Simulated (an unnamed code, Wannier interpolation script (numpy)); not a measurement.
# honeycomb sheet of AsBi: spin Hall conductivity from Wannier functions, part 2 of 2

How well does honeycomb sheet of AsBi turn a charge current into a spin current?

unnamed code; PBE, plane waves, spinors with spin–orbit coupling; Wannier interpolation.

So far. Step 4 (The state with spin–orbit coupling): The run, held to time reversal, converged; its Fermi energy lies at -0.15 eV on this program's zero. Step 5 (Topological invariants): The Z₂ index is 0: no edge states are protected by time reversal.

## 6. Wannier functions

Level of this step: PBE plane-wave DFT on spinors with spin-orbit coupling, PAW potentials; Wannier functions; PAW set soft_1 (unnamed code).

The dense sums are done on a tight-binding model made from this coarse mesh. The frozen window covers the Fermi energy, where the model has to be best; the outer window reaches high to give the trial orbitals states to project on.

Trial orbitals: As 4s, As 4p, Bi 6s and Bi 6p (16 spinor functions). The windows are counted from the Fermi energy of the run before: outer to 10.0 eV above it, frozen to 2.7 eV.

Input file input.yaml:

```yaml
crystal:
  lattice:
    - [4.0036550999, -2.935e-07, 0.0]
    - [-2.0018272958, 3.4672671713, 0.0]
    - [0.0, 0.0, 14.4]
  atoms:
    - { symbol: As, position: [0.3333333333, 0.6666666667, 0.5537072082] }
    - { symbol: Bi, position: [0.6666666667, 0.3333333333, 0.4462927918] }
kpoints:
  mp_grid: { grid: [6, 6, 1] }
scf:
  occupations: { method: fermi_dirac, width: 0.05 }
  n_extra_bands: 8
  max_iter: 120
  lower_state_search: "off"
hamiltonian:
  xc: pbe
  pseudopotentials: { kind: paw_fr, paw: { folder: soft_1 } }
magnetization:
  noncollinear: true
  spin_orbit: true
checkpoint:
  read: ck
output:
  wannier:
    kmesh: [4, 4, 1]
    projections:
      - { species: As, l: s, shell: 4 }
      - { species: As, l: p, shell: 4 }
      - { species: Bi, l: s, shell: 6 }
      - { species: Bi, l: p, shell: 6 }
    seedname: w
    disentanglement:
      window: [-13.47, 9.85]
      frozen_window: [-13.47, 2.58]
      conv_tol: 1.0e-07
      mix: 0.5
    minimise: true
    stability_check: false
    conv_tol: 1.0e-05
    max_iter: 1500
    write_tb: true
```

Run with:

```
dft run input.yaml --threads 4 --pin off --max-ram 10240MiB --backend cpu --events-out ev --progress --plain --runs-dir out
```

Numbers of over 12 decimals in the logs are rounded to 6 here.

The program printed:

```text
[...]
Crystal: 2 atoms, lattice volume = 199.897 Å³
Basis set: ecut = 420 eV, 3901 PW (Γ)
Bands: 38, of which v1, the nominal top of the filled ones, is band 30 counted from 1 (29 counted from 0)
Symmetry: 6 space group operations + 6 with time reversal
[...]
k-points: 7 of 36 (time reversal used)
Projection manifold: j_resolved (fully-relativistic pseudo-atomic orbitals)
[...]
SCF iter   3: F=-17297.161779 eV  HF=-17297.161779 eV  |F-HF|=1.97e-8  |Δ(HF+E_count)|=   1.84e-8  Δρ=2.35e-6  dr2=9.74e-9  dr2_m=0.00e0 (ungated)  ethr=7.51e-11  |M|=0.00e0 ∫|m|=0.00e0 μB  |m|>n=0.0e0 m-floor=0.0e0 τ_xc=0.0e0  ⟨swp⟩=1.0  Hψ=604  notcnv=0
SCF 1 converged in 3 iterations: F = -17297.161779 eV  dr2 = 9.74e-9
[...]
WARN: eigensolver did not converge in 6 slots of this pass, the one above among them; of largest residual over every band (k=4): 2 band(s) unlocked (lowest unlocked band 36, counted from 0; max residual 1.84e-3 eV among the unlocked bands, 1.84e-3 eV over every band); of lowest unlocked band (k=0): band 36
the Wannier pass solved 6 of the 16 points of its mesh, and has the states at the others by symmetry: states obtained by the crystal's operations at points that were solved too leave a residual of 3.21e-13 eV (read by the count's bands and the next), within 6.67e-6 eV
[...]
SCF converged after 3 iterations
Magnetization: |M| = 0.0000 μB,  M = (+0.0000, +0.0000, +0.0000) μB
Absolute magnetization: 0.0000 μB (∫|m|)
  site 0: m = (+0.0000, +0.0000, +0.0000) μB, |m| = 0.0000 μB  (R = 1.15 Å)
  site 1: m = (+0.0000, +0.0000, +0.0000) μB, |m| = 0.0000 μB  (R = 1.15 Å)
Free energy (F): -17297.161779 eV
[...]
Internal energy: -17297.161742 eV  (E = F + TS)
E sigma→0 (E₀):  -17297.161761 eV
Entropy (-TS):   -0.000037 eV (-0.019 meV/atom)
Fermi energy:    -0.148079 eV
[...]
--- Band table (eV; the first three rows and the last of 7) ---
  k-point 0: bands = [... 26 lower, -0.8468, -0.8468, -0.5045, -0.5045, 0.2124, 0.2124, 1.8955, 1.8955, ... 4 higher]
  k-point 1: bands = [... 26 lower, -1.8099, -1.4306, -0.9946, -0.9903, 0.7967, 0.9418, 1.8645, 2.4979, ... 4 higher]
  k-point 2: bands = [... 26 lower, -2.4735, -2.0989, -1.5439, -1.4474, 0.3897, 0.7119, 2.1243, 2.6882, ... 4 higher]
  k-point 6: bands = [... 26 lower, -3.3063, -2.4948, -2.4903, -2.4327, 0.7728, 1.1993, 2.2730, 2.9467, ... 4 higher]
Wannier search: line search 1 of at most 1500: gauge-dependent spread (as the search counts it) 10.5111360 Å², largest recent change 1.3e0 Å² against conv_tol 1.0e-5 Å², 0 stops escaped
WARN: <dir> 104 periodic images of 104 elements of H(R) lie 4.88e-4 to 1.95e-3 Å beyond their element's nearest image, near the 9.77e-4 Å window within which an element is shared among its images; whether they share it moves the interpolated H(k) by 8.8e-2 eV (Frobenius norm, root mean square over the Brillouin zone); at the model's own mesh points H(k) does not change
```

It took 17 s on 4 threads of Arm Neoverse V1, shared host; peak memory 0.86 GiB; 63 s of CPU time.

Read from the output:

```
gauge-invariant spread      : 25.81 Å²
total spread                : 32.00 Å²
line searches of the spread : 65
subspace iterations         : 22
```

The run warns that some states missed the solver's threshold; the test on the path below shows whether that reached the model.

## 7. Sums over the zone

Now the model is summed over the zone. Several meshes show the convergence; the finer ones use the symmetry of the state to skip equivalent points.

A script picks the subspace from the projections, lowers the spread by a short descent, and takes spin and orbital operators from the orthonormalised projections. Pairs of states closer than 0.02 eV are damped in the spin and orbital sums (the key broadening serves the optics alone). Meshes are rounded to multiples of the Wannier mesh, and the results are averaged over the point group, which imposes its zeros and equalities. The tops of the windows are set anew from the energies on the Wannier mesh. The cell holds 14.4 Å along the normal, vacuum included. Logs give S/cm of that cell; tables and results give the sheet's conductance, and components with a current or field along the normal have no meaning.

Input file berry.in:

```
seed = w
model = projections
fermi_energy = -0.14613
temperature = 300
threads = 4
meshes = 48 48 1  100 100 1  152 152 1
reduce_mesh = true
outer_window = -13.47 9.57
frozen_window = -13.47 2.98
subspace_iterations = 15
spread_steps = 150
start = atomic
broadening = 0.2
plane = -0.5 -0.5 -0.0  1 0 0  0 1 0
plane_points = 61
bands_file = bands.tsv
path = 0 0 0  0.5 -0 -0  0.33333333 0.33333333 -0  0 0 0
check_window = 1.86
```

Run with:

```
python berry.py berry.in
```

The program printed:

```text
Wannier interpolation of Berry-phase quantities

 bands 58, functions 16, k-points 16 (4 4 1), neighbours 8
 states in the outer window: 32 to 37; frozen: 14 to 14
 subspace: Omega_I = 26.9201 A^2 after 13 iterations; least singular value of the projections 5.69e-01; spread descent 56 steps; share on the trial orbitals 0.9827
 total spread 33.6038 A^2
   n      centre (A)                     spread (A^2)
   1    0.0000    2.3556    7.3956     1.7429
   2    0.0000    2.3556    7.3956     1.7429
   3   -0.0001    2.8244    8.3444     1.6471
   4   -0.0001    2.8244    8.3444     1.6471
   5    0.0001    2.3631    7.9828     2.3642
   6    0.0001    2.3631    7.9828     2.3642
[...]
sums are averaged over 12 operations of the point group (6 with time reversal)

 bands on the path within 1.86 eV of the Fermi level: miss against the run's own, r.m.s. 53.0 meV, largest 181 meV (387 levels)
 model ready after 1 s

 anomalous Hall conductivity at the Fermi level (S/cm)
   mesh            T = 0: yz          zx          xy    |  T: yz          zx          xy       seconds   points summed
   48   48    1          0.0         0.0         0.0  |         0.0         0.0         0.0       0.4      2304
  100  100    1          0.0         0.0         0.0  |         0.0         0.0         0.0       0.2      1040
  152  152    1          0.0         0.0         0.0  |         0.0         0.0         0.0       0.4      2240
 mesh 48 48 1: spin Hall z:xy x:yz y:zx       2.9       5.0       4.5; orbital     -51.5       6.9     -14.6; Nernst   0.000   0.000   0.000
 mesh 100 100 1: spin Hall z:xy x:yz y:zx       2.9       4.6       3.8; orbital     -53.4       6.5     -13.2; Nernst   0.000   0.000   0.000
 mesh 152 152 1: spin Hall z:xy x:yz y:zx       2.9       4.6       3.8; orbital     -53.4       6.5     -13.2; Nernst   0.000   0.000   0.000
 largest part removed by the averaging on the shifted mesh 48 48 1 (noise of model and mesh): ahc 0, shc 1, ohc 7

 at the Fermi level, T = 300 K: states below 10.000, density of states 0.000 /eV a cell
[...]
plasma energies xx yy zz (eV):    0.000    0.000    0.000
[...]
spin Hall conductivity ((hbar/e) S/cm); rows current, columns field
   x        -3.0        0.0        0.0
             0.0        3.0        4.6
             0.0       -3.8        0.0
   y         0.0        3.0       -4.6
             3.0        0.0        0.0
             3.8        0.0        0.0
   z         0.0        2.9        0.0
            -2.9        0.0        0.0
             0.0        0.0        0.0
 orbital (atom-centred) Hall conductivity ((hbar/e) S/cm); rows current, columns field
   x         1.1        0.0        0.0
             0.0       -1.1        6.5
             0.0       13.2        0.0
   y         0.0       -1.1       -6.5
            -1.1        0.0        0.0
           -13.2        0.0        0.0
   z         0.0      -53.4        0.0
            53.4        0.0        0.0
             0.0        0.0        0.0
[...]
curvature map on 61 x 61 points: largest |Omega| x y z (A^2)        3.0        2.9        1.7

 done after 2 s
```

The job ended after 2.6 s (4 threads; peak memory 0.1 GiB).

The model misses the run's bands near the Fermi energy by more than 50 meV r.m.s. or 400 meV, so its sums are not taken as properties.

Read from the output:

- least singular value of the projections: 0.5693
- miss along the path near the Fermi energy, r.m.s.: 0.05304 eV
- miss along the path near the Fermi energy, largest: 0.1810 eV

## 8. Results

```json
{"Hall conductivities": "none obtained"}
```

No Hall value is taken from this chain: the model missed its limits, as told above.

[Logs and program files are shortened in this print: banners, set-up blocks, solver, clock and traceback lines can be left out without a mark of their own.]

[Logs are printed without paths, hosts, clocks, repeated set-up lines and the standing remarks that a program may print on its own settings, such as how far it seeks lower states.]

[Hosts, paths, dates, database ids (printed as entryN), source tags and the programs' standing remarks are cut or masked in the printed files.]

[Where a cell is said to come from a database of computed structures, the database is the Materials Project.]

[Lattice constants of own cells that a recipe calls measured were typed without a cited source.]
